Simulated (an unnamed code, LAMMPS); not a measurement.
# Electronic structure of glassy 85GeO2-15Li2O (mol %) (78 atoms), part 2 of 2

Wanted: forces, charges and levels of glassy 85GeO2-15Li2O (mol %) (78 atoms).

unnamed code; Kohn-Sham DFT, PBE, PAW (set soft_2), plane waves.

The cell: 22 Ge, 8 Li and 48 O. The quench rate of 100 K/ps is orders of magnitude faster than experiment. The network of bonds at the start is that of the classical potential that made the cell. Sampling is at Γ alone, for a cell whose shortest periodic width is 10 Å.

So far: The starting structure; The classical run that made the cell; Plane-wave single point.

**3. Plane-wave single point (continued)**

Electrostatic potential energy in the ac plane at fractional y = 0.677, with atoms of Ge and Li and O within 0.2 Å of it. With pseudopotentials it is smooth inside the atoms' cores, unlike the true potential.

Ten even steps from '_' (-36 eV) to '@' (11 eV), each cell a mean:
```
@@@@@@@@%%%%%%@@@@@@@@@@%%++::==%%@@@@@@@@@@@@@@@@@@@@@@@@
@@@@@@%%%%%%%%%%@@@@@@@@%%%%%%%%@@@@@@@@@@@@@@@@@@@@@@@@@@
@@@@@@%%%%%%%%@@@@@@@@@@%%%%%%%%%%@@@@@@@@@@@@@@@@@@@@@@@@
%%%%%%%%%%%%%%@@@@@@@@@@%%%%%%**++##@@@@@@@@@@@@@@@@@@%%%%
++**%%%%@@@@@@@@@@@@@@@@@@@@**..__::##%%%%%%@@@@@@@@%%##**
..::**%%@@@@@@@@@@@@@@@@@@@@**____..******##%%##**####==..
____==##@@@@@@@@@@@@@@@@@@@@@@**==**##++++##++..__..++..__
__..++%%@@@@@@@@@@@@@@@@@@@@@@@@@@%%%%######**..__..++::__
--==++##@@@@@@@@@@##**##@@@@@@@@@@@@%%%%%%%%%%**++####**--
##++..::##%%%%%%##..__::##@@@@@@@@@@@@@@@@@@@@@@@@@@@@%%%%
@@**----####**##**____..##@@@@@@@@@@@@@@@@@@@@@@@@@@@@@@@@
@@@@%%%%##++--==****==##@@@@@@@@@@@@@@@@@@@@@@@@@@@@@@@@@@
@@@@@@%%##==----**%%@@@@@@@@@@@@@@@@@@@@@@@@@@@@@@@@@@@@@@
@@@@@@@@%%++++++##%%@@@@@@@@@@@@@@@@@@@@@@@@@@@@@@@@@@@@@@
@@@@@@%%==..--##@@@@@@@@@@@@@@@@@@@@@@@@@@@@@@@@@@@@@@@@@@
@@@@@@%%..__..##@@@@@@@@@@@@@@@@@@@@@@@@@@@@@@@@@@@@@@@@@@
@@@@@@@@++::++%%@@@@@@@@@@@@%%%%%%%%@@@@@@@@@@@@@@@@@@@@@@
%%@@@@@@@@%%%%%%@@@@@@@@@@%%**====**%%@@@@@@@@@@@@%%%%####
++%%@@@@@@%%**++**%%@@@@%%**::____::**%%@@@@@@@@%%**--::::
--##@@@@@@##--..--##%%%%%%++..____..++%%@@@@@@@@%%==..____
--++==++%%%%++--++##%%@@%%**::....--**%%@@@@@@@@%%==..____
++::____++@@%%##%%%%@@@@@@##++==++##%%@@@@@@@@%%****==----
%%--__..**@@@@@@@@@@@@@@%%--__..**%%@@@@@@@@@@++--**%%##%%
@@%%**##@@@@@@@@@@@@@@@@%%..____++@@@@@@@@@@@@%%**%%@@@@@@
```
Columns run along a (10.3 Å; values clipped at the 3rd and 97th percentile), rows up along c (10.3 Å). Atoms in or near the plane, at fractional coordinates: Ge at (0.94, 0.16), Ge at (0.00, 0.71), Ge at (0.54, 0.18), Li at (0.25, 0.17), O at (0.56, 0.78), O at (0.35, 0.57), O at (0.09, 0.08), O at (0.50, 0.02), O at (0.83, 0.70).

Mean Löwdin charges: Ge +1.61, Li +0.80, O -0.80 e (they miss 0.55 % of the electrons, so they add up to more than the cell's charge). The largest share in the top eV of filled states is O p (96 % of the projected weight), and in the lowest eV of empty states Ge s (45 % of the projected weight).

**4. Structure statistics**

Bonds and neighbours are counted at the geometry of the runs.

Density 3.64 g/cm³, 14.16 Å³ an atom.

Pair distribution functions g(r), in bins of 0.2 Å:

| r (Å) | total | O-O | O-Ge | O-Li | Ge-Ge | Ge-Li | Li-Li |
| --- | --- | --- | --- | --- | --- | --- | --- |
| 1.60 | 1.09 | 0.00 | 3.14 | 0.00 | 0.00 | 0.00 | 0.00 |
| 1.80 | 3.18 | 0.00 | 9.02 | 0.34 | 0.00 | 0.00 | 0.00 |
| 2.00 | 0.74 | 0.00 | 0.32 | 4.95 | 0.00 | 0.00 | 0.00 |
| 2.20 | 0.12 | 0.00 | 0.00 | 0.95 | 0.00 | 0.00 | 0.00 |
| 2.40 | 0.19 | 0.19 | 0.00 | 0.98 | 0.00 | 0.00 | 0.00 |
| 2.60 | 0.78 | 1.77 | 0.00 | 0.36 | 0.00 | 0.35 | 3.98 |
| 2.80 | 1.46 | 3.48 | 0.05 | 0.29 | 0.00 | 0.93 | 3.38 |
| 3.00 | 1.18 | 2.05 | 0.05 | 1.38 | 0.39 | 2.46 | 3.10 |
| 3.20 | 0.88 | 0.66 | 0.44 | 0.78 | 1.94 | 3.90 | 0.00 |
| 3.40 | 0.92 | 0.56 | 0.47 | 0.59 | 4.16 | 2.38 | 0.00 |
| 3.60 | 0.86 | 0.88 | 0.96 | 0.97 | 0.43 | 0.59 | 0.00 |
| 3.80 | 0.84 | 0.53 | 1.23 | 1.37 | 0.13 | 0.51 | 0.00 |
| 4.00 | 1.09 | 0.67 | 1.70 | 1.00 | 0.79 | 0.94 | 0.87 |
| 4.20 | 1.15 | 0.67 | 1.71 | 1.51 | 1.02 | 0.57 | 0.00 |
| 4.40 | 1.14 | 0.70 | 1.66 | 1.72 | 0.75 | 0.39 | 0.00 |
| 4.60 | 1.06 | 0.72 | 1.56 | 1.01 | 0.86 | 0.69 | 0.67 |
| 4.80 | 0.92 | 0.96 | 0.67 | 1.15 | 1.09 | 1.41 | 0.59 |
| 5.00 | 0.94 | 1.31 | 0.55 | 0.69 | 1.37 | 0.80 | 0.54 |

Bonds by pair of elements; cutoffs follow the first minimum of g(r), held within bounds set by covalent radii, and pairs that aren't listed don't count as bonded:

| pair A-B | cutoff (Å) | bonds | mean length (Å) | spread (Å) | shortest (Å) | B about A | A about B |
| --- | --- | --- | --- | --- | --- | --- | --- |
| O-Ge | 2.27 | 90 | 1.74 | 0.065 | 1.63 | 1.88 | 4.09 |
| O-Li | 2.33 | 23 | 2.02 | 0.118 | 1.84 | 0.479 | 2.88 |

The cutoff for O-Li falls short of the minimum of g(r), so counts run low and odd coordinations can be artefacts.

How many atoms have how many bonded neighbours:

| element | mean | 2 | 3 | 4 | 5 |
| --- | --- | --- | --- | --- | --- |
| Ge | 4.09 | 0 | 0 | 20 | 2 |
| Li | 2.88 | 2 | 5 | 1 | 0 |
| O | 2.35 | 32 | 15 | 1 | 0 |

Bond angles, per cent of each kind in bins of 5°:

| angle (°) | O-Ge-O | Ge-O-Ge | Ge-O-Li | O-Li-O |
| --- | --- | --- | --- | --- |
| 70–75 | 0.0 | 0.0 | 0.0 | 4.3 |
| 75–80 | 0.0 | 0.0 | 0.0 | 0.0 |
| 80–85 | 1.4 | 0.0 | 2.8 | 0.0 |
| 85–90 | 2.9 | 0.0 | 2.8 | 8.7 |
| 90–95 | 3.6 | 0.0 | 5.6 | 8.7 |
| 95–100 | 10.7 | 0.0 | 13.9 | 13.0 |
| 100–105 | 17.1 | 0.0 | 5.6 | 13.0 |
| 105–110 | 17.9 | 0.0 | 16.7 | 17.4 |
| 110–115 | 20.7 | 0.0 | 11.1 | 0.0 |
| 115–120 | 16.4 | 0.0 | 5.6 | 4.3 |
| 120–125 | 6.4 | 2.4 | 11.1 | 4.3 |
| 125–130 | 0.7 | 7.1 | 8.3 | 13.0 |
| 130–135 | 0.0 | 11.9 | 8.3 | 0.0 |
| 135–140 | 0.7 | 7.1 | 0.0 | 4.3 |
| 140–145 | 0.0 | 9.5 | 2.8 | 0.0 |
| 145–150 | 0.0 | 16.7 | 0.0 | 0.0 |
| 150–155 | 0.0 | 7.1 | 5.6 | 4.3 |
| 155–160 | 0.0 | 14.3 | 0.0 | 4.3 |
| 160–165 | 0.7 | 7.1 | 0.0 | 0.0 |
| 165–170 | 0.0 | 7.1 | 0.0 | 0.0 |
| 170–175 | 0.0 | 7.1 | 0.0 | 0.0 |
| 175–180 | 0.7 | 2.4 | 0.0 | 0.0 |

Bond angles (no mean is given where the spread exceeds 20°):

| angle | count | mean (°) | spread (°) |
| --- | --- | --- | --- |
| O-Ge-O | 140 | 109 | 11.8 |
| Ge-O-Ge | 42 | 149 | 14 |
| Ge-O-Li | 36 | 114 | 16.6 |
| O-Li-O | 23 | - | - |
| Li-O-Li | 5 | 91.8 | 10 |

Oxygen atoms by the number of network formers (Si, P, Ge, B, Al, As, Ga) bound to them:

| network formers bound to O | O atoms | per cent |
| --- | --- | --- |
| 0 | 0 | 0 |
| 1 | 6 | 12.5 |
| 2 | 42 | 87.5 |

Network units: each former by its oxygen neighbours and how many of them bridge to another former:

| former | O neighbours | bridging O | atoms |
| --- | --- | --- | --- |
| Ge | 4 | 2 | 1 |
| Ge | 4 | 3 | 4 |
| Ge | 4 | 4 | 15 |
| Ge | 5 | 5 | 2 |

Bond length by coordination (bonds to H left out):

| element | coordination | atoms | mean bond length (Å) |
| --- | --- | --- | --- |
| Ge | 4 | 20 | 1.72 |
| Ge | 5 | 2 | 1.83 |
| Li | 2 | 2 | 1.96 |
| Li | 3 | 5 | 2.02 |
| Li | 4 | 1 | 2.12 |
| O | 2 | 32 | 1.73 |
| O | 3 | 15 | 1.87 |
| O | 4 | 1 | 2.01 |

Rings of the network by King's shortest-path rule, up to 12 atoms, one path for each pair of neighbours; H, halogens, alkali and alkaline-earth atoms are left out, and the last column divides by all other atoms, bonded or not:

| ring size (atoms) | rings | per network atom |
| --- | --- | --- |
| 8 | 4 | 0.057 |
| 10 | 6 | 0.086 |
| 12 | 8 | 0.114 |

First main peaks of g(r), for some of the pairs, lie near 2.8 Å (O-O), 1.7 Å (O-Ge), 2.0 Å (O-Li), 3.3 Å (Ge-Ge) and 3.2 Å (Ge-Li). The O-Ge-O angle averages 109° with a spread of 12°. 88 % of the oxygens bridge two formers (Ge) and 12 % are non-bridging. The commonest Ge unit has 4 oxygens, 4 of them shared with other formers (15 of 22 atoms). Rings of 12 atoms are the most common (44 % of those counted); sizes run from 8 to 12, where the search stops.

The surroundings of O73, picked at random, nearest first, numbered as they follow in the input and with coordinates relative to it.

| atom | x | y | z | distance (Å) | bonds | Löwdin charge (e) | Fx | Fy | Fz (eV/Å) |
| --- | --- | --- | --- | --- | --- | --- | --- | --- | --- |
| O73 | 0.00 | 0.00 | 0.00 | 0.00 | 3 | -0.83 | 1.00 | 0.29 | 0.70 |
| Ge17 | -0.34 | -0.07 | -1.71 | 1.75 | 4 | 1.55 | -1.32 | 1.04 | -0.50 |
| Ge1 | -0.99 | -0.59 | 1.51 | 1.90 | 5 | 1.59 | 1.12 | 0.85 | 0.71 |
| Li28 | 0.83 | 1.34 | 1.19 | 1.98 | 4 | 0.79 | 0.10 | 0.36 | 0.69 |
| O66 | 0.65 | -0.61 | 2.29 | 2.46 | 3 | -0.76 | -0.53 | 0.93 | 0.90 |
| O55 | -2.16 | 0.63 | 1.17 | 2.54 | 2 | -0.75 | -0.86 | 0.04 | -0.36 |
| O62 | -1.11 | -2.21 | 1.00 | 2.67 | 2 | -0.75 | -0.25 | -0.57 | -1.40 |
| O64 | -1.89 | 0.46 | -2.06 | 2.83 | 2 | -0.94 | -1.72 | 0.69 | -0.07 |
| O32 | -0.04 | -1.69 | -2.31 | 2.86 | 2 | -0.77 | -0.45 | -2.03 | -0.75 |
| O72 | 0.84 | 0.75 | -2.70 | 2.93 | 2 | -0.78 | 1.35 | 1.44 | 1.07 |

The column of bonds counts only the pairs O-Ge within 2.27 Å, O-Li within 2.33 Å; other neighbours, such as metal atoms beside each other in a compound, aren't counted, and periodic images can show an atom twice.

**5. Summary of results**

```yaml
free_energy_per_atom: -1581.5489 eV/atom
pressure: 8.118 GPa
r_m_s_force_component: 1.149 eV/Å
spacing_of_highest_filled_and_lowest_empty_level: 0.8367 eV
wall_time_of_the_1_dft_run: 9.1 s
```

The highest filled and lowest empty levels differ by 0.837 eV (at Γ alone); a semilocal functional tends to put such gaps too low. In a disordered cell it changes from sample to sample, and tail or defect levels can set it. 88 % of the oxygens bridge two formers (Ge) and 12 % are non-bridging.

**Limits.** The force components of 1.1 eV/Å r.m.s. reflect the temperature of the frame as well as the gap between the generating potential and DFT. The stress is far from hydrostatic: its diagonal is 6.7, 7.4, 10.2 GPa, compression counted positive. The classical run held zero pressure, yet DFT finds 8.1 GPa in this frame, which points to a density or bond lengths far off those of this functional.

Measured cost of this study's runs, whether or not they are used above (Li4Ge11O24, 78 atoms), on shared hosts:

| program | run | level | k-mesh | cutoff | hardware | wall time |
| --- | --- | --- | --- | --- | --- | --- |
| unnamed code | SCF and DOS | PBE | 1×1×1 | 420 eV | 8 threads of Arm Neoverse V2 | 9.1 s |

[Logs are printed without paths, hosts, clocks, repeated set-up lines and the standing remarks that a program may print on its own settings, such as how far it seeks lower states.]

[Hosts, paths, dates, database ids (printed as entryN), source tags and the programs' standing remarks are cut or masked in the printed files.]
